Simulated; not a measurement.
# Dielectric response of SrTe (110) films

Aim: the electronic and static ε of rocksalt SrTe (110) from films of several thicknesses in a field.

Main program and level: unnamed code; plane-wave DFT, PBEsol, built-in PAW.

### Step 1. The starting structure

The cell holds 10 atoms: 5 Sr and 5 Te. Its edges and angles: a = 4.709 Å, b = 6.660 Å, c = 27.419 Å, α = 90.0°, β = 90.0°, γ = 90.0°. It derives from SrTe (rocksalt SrTe). Vacuum lies along c.

### Step 2. Relaxing the slab, 10 atoms, units 5

The structure is relaxed first, because levels and dipoles at a surface follow the positions of the outer atoms.

File input.yaml:

```yaml
crystal:
  lattice:
    - [4.70933116, 0.0, 0.0]
    - [0.0, 6.66, 0.0]
    - [0.0, 0.0, 27.4186623254]
  atoms:
    - { symbol: Sr, position: [0.5, 0.5, 0.3282435844] }
    - { symbol: Te, position: [0.5, 0.0, 0.3282435844] }
    - { symbol: Sr, position: [0.0, 0.0, 0.4141217922] }
    - { symbol: Te, position: [0.0, 0.5, 0.4141217922] }
    - { symbol: Sr, position: [0.5, 0.5, 0.5] }
    - { symbol: Te, position: [0.5, 0.0, 0.5] }
    - { symbol: Sr, position: [0.0, 0.0, 0.5858782078] }
    - { symbol: Te, position: [0.0, 0.5, 0.5858782078] }
    - { symbol: Sr, position: [0.5, 0.5, 0.6717564156] }
    - { symbol: Te, position: [0.5, 0.0, 0.6717564156] }
kpoints:
  mp_grid: { grid: [6, 4, 1] }
hamiltonian:
  xc: pbesol
scf:
  occupations: { method: fixed }
  convergence: { dr2_threshold: 1.0e-09 }
efield:
  axis: 3
  dipole_correction: true
  ramp_position: 0.97
  ramp_width: 0.06
relax:
  f_tol: 0.003
  max_steps: 100
output:
  eigenvalues: true
  write_potential: true
  write_density: true
  volumetric_format: npy
```

On the command line:

```bash
dft run input.yaml --threads 4 --pin off --max-ram 12288MiB --backend cpu --events-out ev --progress --plain --runs-dir out
```

Numbers of over 12 decimals in the logs are rounded to 6 here.

The log of the run:

```text
Engine: dft, aarch64-unknown-linux-gnu
Pseudopotentials: kind: paw
Pseudopotential: Sr, paw, valence charge 10, recommended cutoff 420 eV (normal), Sr.paw
Pseudopotential: Te, paw, valence charge 16, recommended cutoff 420 eV (normal), Te.paw
Functional definition: PBEsol
  exchange = pbesol_x
  correlation = pbesol_c
Crystal: 10 atoms, lattice volume = 859.963 Å³
Basis set: ecut = 420 eV, 16807 PW (Γ), exchange–correlation on 64×90×384 points (8 copies of the dense FFT grid, shifted against one another)
Bands: 78, of which v1, the nominal top of the filled ones, is band 65 counted from 1 (64 counted from 0)
Symmetry: 4 space group operations
k-points: 12 of 24
Non-local potential: Sr, projectors of the file, l = 0: 3, l = 1: 2, l = 2: 2
Non-local potential: Te, projectors of the file, l = 0: 2, l = 1: 2, l = 2: 2, l = 3: 2
PAW form: soft (Blöchl's): semilocal exchange-correlation on the pseudo side does not see the compensation charge
PAW frozen core: Sr, regenerated for the run's functional, and the local potential with it (the file was generated under x = pbe(κ = 0.804, μ = 0.219515), c = pbe(β = 0.066725))
PAW frozen core: Te, regenerated for the run's functional, and the local potential with it (the file was generated under x = pbe(κ = 0.804, μ = 0.219515), c = pbe(β = 0.066725))
PAW one-centre angular grid: Sr, 110 points (default); XC on 64 Gauss nodes
PAW one-centre angular grid: Te, 590 points (default); XC on 64 Gauss nodes
Initial density: superposition of atomic densities (neutral atoms: chi_scale 0, normalization atom), corrected by the library's trained network
Initial wavefunctions: pseudopotential atomic-orbital guess
Functional: x = pbesol(κ = 0.804, μ = 0.123457), c = pbesol(β = 0.046)
SCF iter   1: F=—  HF=-51983.295661 eV  |F-HF|=—  |Δ(HF+E_count)|=         —  Δρ=1.21e-3  dr2=1.94e-2  ethr=1.77e-3  p=0.000 e·Å  D=9.66e-14 V/Å  ΔV_dip=-0.00 eV  dr2_dipole=6.16e-12  V_vac-E_F(+/−)=3.65/3.65 eV  ⟨swp⟩=7.3  Hψ=3712  notcnv=0  defer=129
efield: sawtooth ramp at fractional position 0.9700 (set: `efield.ramp_position`, or a place that a band, a saddle search or an elastic batch's reference lends), width 0.0600; the density the first Hamiltonian is built on has a dipole p = 0.000 e·Å; the dipole correction subtracts the counter field D = 9.66e-14 V/Å, which shifts the + side's vacuum level by -0.00 eV against the − side's; the planar-averaged density in the ramp window peaks in size at 2.0e-6 e/Å³
preconditioner: auto → Resta (q_TF=auto, 1.991 Å⁻¹)  ε∞=2.4  [insulator: Δε(μ)=1.241 eV  Ē_g=6.882 eV  n_scr=118 (ndim 8)  ℏωp=8.0 eV  f_vac=0.530  ε∞_Penn≈2.4  vacuum switching on, ρ_ref=3.4e-3 e/Å³]
SCF iter   2: F=—  HF=-51983.299837 eV  |F-HF|=—  |Δ(HF+E_count)|=   4.18e-3  Δρ=6.11e-4  dr2=3.61e-3  ethr=1.49e-5  p=0.000 e·Å  D=3.83e-7 V/Å  ΔV_dip=-0.00 eV  dr2_dipole=4.43e-11  V_vac-E_F(+/−)=3.63/3.63 eV  ⟨swp⟩=4.9  Hψ=2084  notcnv=0  defer=134
density mixer auto → msr1: gapped (density of states about μ 0.09 of a free-electron gas's, 118 screened modes)
SCF iter   3: F=—  HF=-51983.301750 eV  |F-HF|=—  |Δ(HF+E_count)|=   1.91e-3  Δρ=2.02e-4  dr2=9.64e-4  ethr=2.77e-6  p=-0.000 e·Å  D=-1.23e-6 V/Å  ΔV_dip=0.00 eV  dr2_dipole=1.42e-10  V_vac-E_F(+/−)=3.65/3.65 eV  ⟨swp⟩=4.0  Hψ=1340  notcnv=0  defer=132
SCF iter   4: F=—  HF=-51983.301871 eV  |F-HF|=—  |Δ(HF+E_count)|=   1.21e-4  Δρ=7.95e-5  dr2=9.69e-5  ethr=7.42e-7  p=0.000 e·Å  D=4.56e-7 V/Å  ΔV_dip=-0.00 eV  dr2_dipole=2.46e-11  V_vac-E_F(+/−)=3.64/3.64 eV  ⟨swp⟩=3.1  Hψ=1080  notcnv=0  defer=132
SCF iter   5: F=—  HF=-51983.301922 eV  |F-HF|=—  |Δ(HF+E_count)|=   5.12e-5  Δρ=2.05e-5  dr2=5.51e-6  ethr=7.45e-8  p=-0.000 e·Å  D=-2.81e-7 V/Å  ΔV_dip=0.00 eV  dr2_dipole=8.35e-12  V_vac-E_F(+/−)=3.64/3.64 eV  ⟨swp⟩=2.0  Hψ=1107  notcnv=0  defer=132
SCF iter   6: F=—  HF=-51983.302177 eV  |F-HF|=—  |Δ(HF+E_count)|=   2.55e-4  Δρ=6.34e-6  dr2=3.93e-7  ethr=4.24e-9  p=0.000 e·Å  D=3.47e-7 V/Å  ΔV_dip=-0.00 eV  dr2_dipole=1.21e-11  V_vac-E_F(+/−)=3.64/3.64 eV  ⟨swp⟩=2.0  Hψ=1337  notcnv=0  defer=132
SCF iter   7: F=—  HF=-51983.302178 eV  |F-HF|=—  |Δ(HF+E_count)|=   6.85e-7  Δρ=1.74e-6  dr2=5.14e-8  ethr=3.02e-10  p=-0.000 e·Å  D=-6.61e-7 V/Å  ΔV_dip=0.00 eV  dr2_dipole=4.51e-11  V_vac-E_F(+/−)=3.64/3.64 eV  ⟨swp⟩=2.1  Hψ=1392  notcnv=0  defer=132
SCF iter   8: F=—  HF=-51983.302178 eV  |F-HF|=—  |Δ(HF+E_count)|=   3.15e-8  Δρ=4.74e-7  dr2=2.83e-9  ethr=3.96e-11  p=0.000 e·Å  D=6.43e-7 V/Å  ΔV_dip=-0.00 eV  dr2_dipole=4.51e-11  V_vac-E_F(+/−)=3.64/3.64 eV  ⟨swp⟩=2.0  Hψ=1419  notcnv=0  defer=132
SCF iter   9: F=-51983.302178 eV  HF=-51983.302178 eV  |F-HF|=4.29e-10  |Δ(HF+E_count)|=   3.89e-9  Δρ=1.49e-7  dr2=5.47e-10  ethr=1.00e-12  p=-0.000 e·Å  D=-1.28e-6 V/Å  ΔV_dip=0.00 eV  dr2_dipole=1.95e-10  V_vac-E_F(+/−)=3.64/3.64 eV  ⟨swp⟩=33.5  Hψ=10409  notcnv=0
SCF 1 converged in 9 iterations: F = -51983.302178 eV  dr2 = 5.47e-10
  greatest PAW one-centre occupation: 0.998 electrons in one spin orbital (limit 2), on the Te atom at site 3 (counted from 0), in its partial waves of l = 2
relax step   1: F+E_penalty+E_count = -51983.30217819 eV  Δ(F+E_penalty+E_count) = +0.000e0 eV  max|allowed force component| = 7.348e-1 eV/Å  Δτ_max = 0.0000 Å  (9 SCF iters, accepted)
Initial density: handed on by an earlier stage of this run
Initial wavefunctions: those handed on with the density
iter 1 solved again at ethr=4.46e-5 eV; its pass at ethr=3.10e-3 eV (dr2=5.79e-2 eV) is discarded
SCF iter   1: F=—  HF=-51983.462916 eV  |F-HF|=—  |Δ(HF+E_count)|=         —  Δρ=2.23e-3  dr2=6.53e-2  ethr=4.46e-5  p=-0.000 e·Å  D=-1.28e-6 V/Å  ΔV_dip=0.00 eV  dr2_dipole=5.01e-10  V_vac-E_F(+/−)=3.71/3.71 eV  ⟨swp⟩=2.6  Hψ=3561  notcnv=0  defer=129
efield: sawtooth ramp at fractional position 0.9700 (set: `efield.ramp_position`, or a place that a band, a saddle search or an elastic batch's reference lends), width 0.0600; the density the first Hamiltonian is built on has a dipole p = -0.000 e·Å; the dipole correction subtracts the counter field D = -1.28e-6 V/Å, which shifts the + side's vacuum level by +0.00 eV against the − side's; the planar-averaged density in the ramp window peaks in size at 2.3e-6 e/Å³
preconditioner: auto → Resta (q_TF=auto, 1.991 Å⁻¹)  ε∞=2.4  [insulator: Δε(μ)=1.409 eV  Ē_g=6.803 eV  n_scr=118 (ndim 8)  ℏωp=8.0 eV  f_vac=0.540  ε∞_Penn≈2.4  vacuum switching on, ρ_ref=3.4e-3 e/Å³]
[...]
SCF iter   6: F=—  HF=-51983.500385 eV  |F-HF|=—  |Δ(HF+E_count)|=   2.47e-4  Δρ=9.41e-6  dr2=9.35e-7  ethr=5.83e-9  p=-0.000 e·Å  D=-1.67e-7 V/Å  ΔV_dip=0.00 eV  dr2_dipole=1.12e-14  V_vac-E_F(+/−)=4.08/4.08 eV  ⟨swp⟩=2.1  Hψ=1588  notcnv=0  defer=114  κ⁻¹=3.1e-5(r=5)
SCF iter   7: F=—  HF=-51983.500387 eV  |F-HF|=—  |Δ(HF+E_count)|=   1.85e-6  Δρ=2.94e-6  dr2=8.97e-8  ethr=7.20e-10  p=-0.000 e·Å  D=-1.47e-7 V/Å  ΔV_dip=0.00 eV  dr2_dipole=4.20e-14  V_vac-E_F(+/−)=4.08/4.08 eV  ⟨swp⟩=2.0  Hψ=1273  notcnv=0  defer=116  κ⁻¹=2.8e-6(r=6)
SCF iter   8: F=—  HF=-51983.500387 eV  |F-HF|=—  |Δ(HF+E_count)|=   1.90e-7  Δρ=9.71e-7  dr2=7.10e-9  ethr=6.90e-11  p=-0.000 e·Å  D=-1.91e-7 V/Å  ΔV_dip=0.00 eV  dr2_dipole=1.53e-14  V_vac-E_F(+/−)=4.08/4.08 eV  ⟨swp⟩=2.1  Hψ=1514  notcnv=0  defer=116  κ⁻¹=1.8e-7(r=7)
SCF iter   9: F=-51983.500387 eV  HF=-51983.500387 eV  |F-HF|=1.62e-9  |Δ(HF+E_count)|=   1.96e-8  Δρ=2.52e-7  dr2=5.20e-10  ethr=1.00e-12  p=-0.000 e·Å  D=-1.64e-7 V/Å  ΔV_dip=0.00 eV  dr2_dipole=6.66e-16  V_vac-E_F(+/−)=4.08/4.08 eV  ⟨swp⟩=22.0  Hψ=7730  notcnv=0
SCF 3 converged in 9 iterations: F = -51983.500387 eV  dr2 = 5.20e-10
relax step   3: F+E_penalty+E_count = -51983.50038680 eV  Δ(F+E_penalty+E_count) = -9.690e-3 eV  max|allowed force component| = 2.081e-2 eV/Å  Δτ_max = 0.0696 Å  (9 SCF iters, accepted)
SCF iter   1: F=—  HF=-51983.500374 eV  |F-HF|=—  |Δ(HF+E_count)|=         —  Δρ=1.51e-4  dr2=3.01e-4  ethr=4.11e-6  p=-0.000 e·Å  D=-1.64e-7 V/Å  ΔV_dip=0.00 eV  dr2_dipole=1.18e-12  V_vac-E_F(+/−)=4.08/4.08 eV  ⟨swp⟩=4.9  Hψ=1686  notcnv=0  defer=132
efield: sawtooth ramp at fractional position 0.9700 (set: `efield.ramp_position`, or a place that a band, a saddle search or an elastic batch's reference lends), width 0.0600; the density the first Hamiltonian is built on has a dipole p = -0.000 e·Å; the dipole correction subtracts the counter field D = -1.64e-7 V/Å, which shifts the + side's vacuum level by +0.00 eV against the − side's; the planar-averaged density in the ramp window peaks in size at 6.6e-7 e/Å³
preconditioner: auto → Resta (q_TF=auto, 1.991 Å⁻¹)  ε∞=2.4  [insulator: Δε(μ)=1.391 eV  Ē_g=6.798 eV  n_scr=118 (ndim 8)  ℏωp=8.0 eV  f_vac=0.542  ε∞_Penn≈2.4  vacuum switching on, ρ_ref=3.4e-3 e/Å³]
SCF iter   2: F=—  HF=-51983.500390 eV  |F-HF|=—  |Δ(HF+E_count)|=   1.64e-5  Δρ=7.65e-5  dr2=5.94e-5  ethr=2.31e-7  p=-0.000 e·Å  D=-8.42e-9 V/Å  ΔV_dip=0.00 eV  dr2_dipole=8.93e-14  V_vac-E_F(+/−)=4.08/4.08 eV  ⟨swp⟩=2.0  Hψ=1248  notcnv=0  defer=132  κ⁻¹=1.0e0(r=1)
density mixer auto → broyden: gapped, where msr1 would fit the directions that read negative (density of states about μ 0.09 of a free-electron gas's, 118 screened modes)
SCF iter   3: F=—  HF=-51983.500396 eV  |F-HF|=—  |Δ(HF+E_count)|=   5.47e-6  Δρ=4.08e-5  dr2=1.90e-5  ethr=4.57e-8  p=0.000 e·Å  D=3.35e-8 V/Å  ΔV_dip=-0.00 eV  dr2_dipole=2.69e-14  V_vac-E_F(+/−)=4.08/4.08 eV  ⟨swp⟩=2.0  Hψ=995  notcnv=0  defer=132  κ⁻¹=9.4e-2(r=2)
SCF iter   4: F=—  HF=-51983.500401 eV  |F-HF|=—  |Δ(HF+E_count)|=   5.26e-6  Δρ=9.14e-6  dr2=1.42e-6  ethr=1.46e-8  p=0.000 e·Å  D=1.71e-9 V/Å  ΔV_dip=-0.00 eV  dr2_dipole=7.73e-16  V_vac-E_F(+/−)=4.08/4.08 eV  ⟨swp⟩=2.5  Hψ=1272  notcnv=0  defer=128  κ⁻¹=5.2e-3(r=3)
SCF iter   5: F=—  HF=-51983.500641 eV  |F-HF|=—  |Δ(HF+E_count)|=   2.40e-4  Δρ=2.83e-6  dr2=1.19e-7  ethr=1.09e-9  p=0.000 e·Å  D=3.91e-9 V/Å  ΔV_dip=-0.00 eV  dr2_dipole=3.20e-16  V_vac-E_F(+/−)=4.07/4.07 eV  ⟨swp⟩=2.0  Hψ=1515  notcnv=0  defer=120  κ⁻¹=6.5e-4(r=4)
SCF iter   6: F=—  HF=-51983.500641 eV  |F-HF|=—  |Δ(HF+E_count)|=   2.07e-7  Δρ=1.33e-6  dr2=1.86e-8  ethr=9.13e-11  p=0.000 e·Å  D=8.45e-9 V/Å  ΔV_dip=-0.00 eV  dr2_dipole=1.91e-15  V_vac-E_F(+/−)=4.07/4.07 eV  ⟨swp⟩=2.0  Hψ=1275  notcnv=0  defer=120  κ⁻¹=6.4e-5(r=5)
SCF iter   7: F=—  HF=-51983.500641 eV  |F-HF|=—  |Δ(HF+E_count)|=   4.16e-8  Δρ=4.02e-7  dr2=1.21e-9  ethr=1.43e-11  p=-0.000 e·Å  D=-3.22e-9 V/Å  ΔV_dip=0.00 eV  dr2_dipole=2.68e-14  V_vac-E_F(+/−)=4.07/4.07 eV  ⟨swp⟩=2.0  Hψ=1514  notcnv=0  defer=120  κ⁻¹=4.4e-6(r=6)
SCF iter   8: F=-51983.500641 eV  HF=-51983.500641 eV  |F-HF|=5.17e-10  |Δ(HF+E_count)|=   3.51e-9  Δρ=1.19e-7  dr2=1.37e-10  ethr=1.00e-12  p=0.000 e·Å  D=3.00e-8 V/Å  ΔV_dip=-0.00 eV  dr2_dipole=4.60e-14  V_vac-E_F(+/−)=4.07/4.07 eV  ⟨swp⟩=18.8  Hψ=7078  notcnv=0
SCF 4 converged in 8 iterations: F = -51983.500641 eV  dr2 = 1.37e-10
relax step   4: F+E_penalty+E_count = -51983.50064128 eV  Δ(F+E_penalty+E_count) = -2.545e-4 eV  max|allowed force component| = 1.833e-3 eV/Å  Δτ_max = 0.0105 Å  (8 SCF iters, accepted)
SCF converged after 8 iterations
Stability not checked: this state was not tested for a lower state beside it, because the mixer in use, unlike msr1, does not test its closes by its own steps (another_mixer; see scf.mixing.algorithm and scf.lower_state_search)
Free energy (F): -51983.500641 eV
Harris-Foulkes:  -51983.500641 eV  (|F-HF|=5.17e-10)
Internal energy: -51983.500641 eV  (E = F + TS)
E sigma→0 (E₀):  -51983.500641 eV
Fermi energy:    0.715747 eV
Dipole field:    D = -0.000000 V/Å  (p = -0.000001 e·Å, saw-weighted, corrected)
Work function:   Φ+ = 4.0735 eV   Φ− = 4.0735 eV
Levels:          The Fermi level and band energies are counted from a zero that moves with the ramp; work functions are not
--- Per-component energies (eV) ---
  E_band       = -2687.497431
  E_kinetic    = 2129.078793
  E_local      = -86563.525833  (includes V_loc(G=0)·N_el)
  E_nonlocal   = -520.671716
  E_hartree    = 42856.303292
  E_xc         = -1475.722033
  E_vxc        = -1329.309859  (∫ρ·V_xc dr)
  E_paw        = -36149.479415  (= ΣΔE_a)
  E_vpaw       = -2115.673312  (= ΣTr[D̂ρ^β])
  E_aug_tail   = -0.000903  (compensation charges beyond the density's cutoff)
  E_efield     = 0.000000  (sawtooth field / dipole correction)
  E_vefield    = 0.000000  (∫n·V_field dr)
  E_ewald      = 27737.971360
  E_core_change = 2.545813  (= ΣΔE_core)
  E_smearing   = -0.000000  (= −TS)
  E_closure    = -0.000000  (closes the sum)
  Σ components = -51983.500641   (vs F -51983.500641, Δ=0.00e0)
--- Forces (eV/Å), atoms counted from 1 ---
  atom   1  Sr     0.00000000     0.00000000    -0.00034194
  atom   2  Te     0.00000000     0.00000000     0.00183351
  atom   3  Sr     0.00000000     0.00000000    -0.00073252
  atom   4  Te     0.00000000     0.00000000    -0.00089835
  atom   5  Sr     0.00000000     0.00000000    -0.00000111
  atom   6  Te     0.00000000     0.00000000     0.00000050
  atom   7  Sr     0.00000000     0.00000000     0.00073174
  atom   8  Te     0.00000000     0.00000000     0.00089898
  atom   9  Sr     0.00000000     0.00000000     0.00034253
  atom  10  Te     0.00000000     0.00000000    -0.00183321
  max |Σ_I F_I| component: 1.32e-7 eV/Å
--- Band table (eV; the first three rows and the last of 12) ---
  k-point 0: bands = [... 61 lower, 0.1599, 0.3106, 0.5652, 0.7157, 2.1061, 2.4548, 2.8841, 3.2519, ... 9 higher]
  k-point 1: bands = [... 61 lower, -0.1498, 0.2603, 0.4964, 0.6144, 2.1949, 2.7719, 2.9769, 3.2594, ... 9 higher]
  k-point 2: bands = [... 61 lower, -0.1778, 0.2109, 0.4338, 0.5278, 2.2699, 2.9725, 3.0696, 3.2776, ... 9 higher]
  k-point 11: bands = [... 61 lower, -0.4867, -0.4362, -0.0870, -0.0035, 3.1345, 3.1646, 3.9516, 4.0027, ... 9 higher]
--- Relaxed structure (4 steps of the walk, 4 accepted, 0 SCFs on fresh bases) ---
  F+E_penalty+E_count = -51983.50064128 eV   max|allowed force component| = 1.833e-3 eV/Å
  atoms:
    - { symbol: Sr, position: [0.5, 0.5, 0.337505] }
    - { symbol: Te, position: [0.5, 0.0, 0.329025] }
    - { symbol: Sr, position: [0.0, 0.0, 0.411884] }
    - { symbol: Te, position: [0.0, 0.5, 0.415590] }
    - { symbol: Sr, position: [0.5, 0.5, 0.500000] }
    - { symbol: Te, position: [0.5, 0.0, 0.500000] }
    - { symbol: Sr, position: [0.0, 0.0, 0.588116] }
    - { symbol: Te, position: [0.0, 0.5, 0.584410] }
    - { symbol: Sr, position: [0.5, 0.5, 0.662495] }
    - { symbol: Te, position: [0.5, 0.0, 0.670975] }
```

Run time: 2.1 min. Hardware: 4 threads of Arm Neoverse V1, shared host; peak memory 1.9 GiB.

Step by step:

```
step  energy less that of the first step (eV)  largest force component (eV/Å)
   1                                   0.0000                          0.7348
   2                                  -0.1885                          0.0977
   3                                  -0.1982                          0.0208
   4                                  -0.1985                          0.0018
```

Forces are held to the 4 operations that the run works with; a distortion that breaks them can't arise in this run.

The atoms that moved most (Å):

| atom | dx | dy | dz | length |
| --- | --- | --- | --- | --- |
| Sr9 | 0.000 | 0.000 | -0.254 | 0.254 |
| Sr1 | 0.000 | 0.000 | 0.254 | 0.254 |
| Sr7 | 0.000 | 0.000 | 0.061 | 0.061 |
| Sr3 | 0.000 | 0.000 | -0.061 | 0.061 |
| Te8 | 0.000 | 0.000 | -0.040 | 0.040 |
| Te4 | 0.000 | 0.000 | 0.040 | 0.040 |
| Te10 | 0.000 | 0.000 | -0.021 | 0.021 |
| Te2 | 0.000 | 0.000 | 0.021 | 0.021 |

Numbers from this step:

* gap on the k-mesh: 1.390 eV
* dipole along the normal: -5.18e-7 e·Å
* ionisation energy, upper face: 4.073 eV
* electron affinity, upper face: 2.683 eV

Running mean over 2.355 Å of the planar mean; the ramp of the sawtooth is left out. Electron's electrostatic potential energy less the highest filled level against z:

z (Å), electron's electrostatic potential energy less the highest filled level (eV) and a bar from the least value:
```
        4       4.07 ##############################
        5       4.07 ##############################
        6       4.02 ##############################
        7       3.48 ############################
        8       0.78 #################
        9      -2.32 #####
       10      -3.41 
       11      -2.87 ###
       12      -2.50 ####
       13      -2.45 ####
       14      -2.51 ####
       15      -2.36 #####
       16      -2.66 ###
       17      -3.54 
       18      -2.69 ###
       19      -0.96 ##########
       20       2.67 ########################
       21       3.93 #############################
       22       4.06 ##############################
       23       4.07 ##############################
       24       4.07 ##############################
```

The relaxation took 4 steps and lowered the energy by 0.20 eV; the largest force on the free atoms ends at 0.0018 eV/Å.

The gap is 1.39 eV, with the valence edge 4.07 eV and the conduction edge 2.68 eV under the upper vacuum level.

[end of part 1 of 4]

[Logs are printed without paths, hosts, clocks, repeated set-up lines and the standing remarks that a program may print on its own settings, such as how far it seeks lower states.]

[Hosts, paths, dates, database ids (printed as entryN), source tags and the programs' standing remarks are cut or masked in the printed files.]

[Maps of the electrostatic potential energy from the program leave out the sawtooth potential of an applied field or a dipole correction, so their vacuum need not be flat; planar profiles and work functions include it.]
